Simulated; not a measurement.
Entries from a set of simulations; values are calculated unless marked as measured.

V3BiB antiperovskite: lattice stability ahead of a resistivity run. It takes space group Pm-3m (No. 221, cubic). Conventional cell: a = 4.126 Å, b = 4.126 Å, c = 4.126 Å, α = 90.00°, β = 90.00°, γ = 90.00°. Bi has 12 V at 2.92 Å nearest. Nearest to V lie 2 B at 2.06 Å and 8 V at 2.92 Å and 4 Bi at 2.92 Å. Nearest to B lie 6 V at 2.06 Å. Farther neighbours are not listed. The calculation used DFT PBEsol, scalar-relativistic, plane waves, PAW, with cutoff 420 eV, 6×6×6 k-mesh, Methfessel-Paxton occupations, smearing width 0.2 eV, 2×2×2 q-mesh in one of its runs. The phonon run of the rows without a label of their own is PBEsol, q 2×2×2, k 6×6×6, the softest mode on the q mesh is -143 cm⁻¹ at q = (0.5, 0.5, 0) and the highest frequency, solved or plainly interpolated is 712 cm⁻¹. It took 6 runs, 6 min in all on 4 threads of Arm Neoverse V1, shared host (the runs of this entry). The lattice is dynamically unstable at this level: a mode at q = (0.5, 0.5, 0) is imaginary, 143i cm⁻¹, so no harmonic coupling constant or resistivity is defined for this structure. These meshes are coarse, and single modes of a metal can move by tens of cm⁻¹ with the k mesh. Spin–orbit coupling, left out here, matters for Bi. The structure was built from a prototype and need not be the compound's stable phase. This run has no spin polarisation, although V can carry a moment. The program's warnings: vibrations at or below zero. No spin–orbit coupling, which matters for Bi. The structure is a hand-built model. The structure was built by hand as an ordered model, and its stability against other phases was not tested.

[Hosts, paths, dates, database ids (printed as entryN), source tags and the programs' standing remarks are cut or masked in the printed files.]
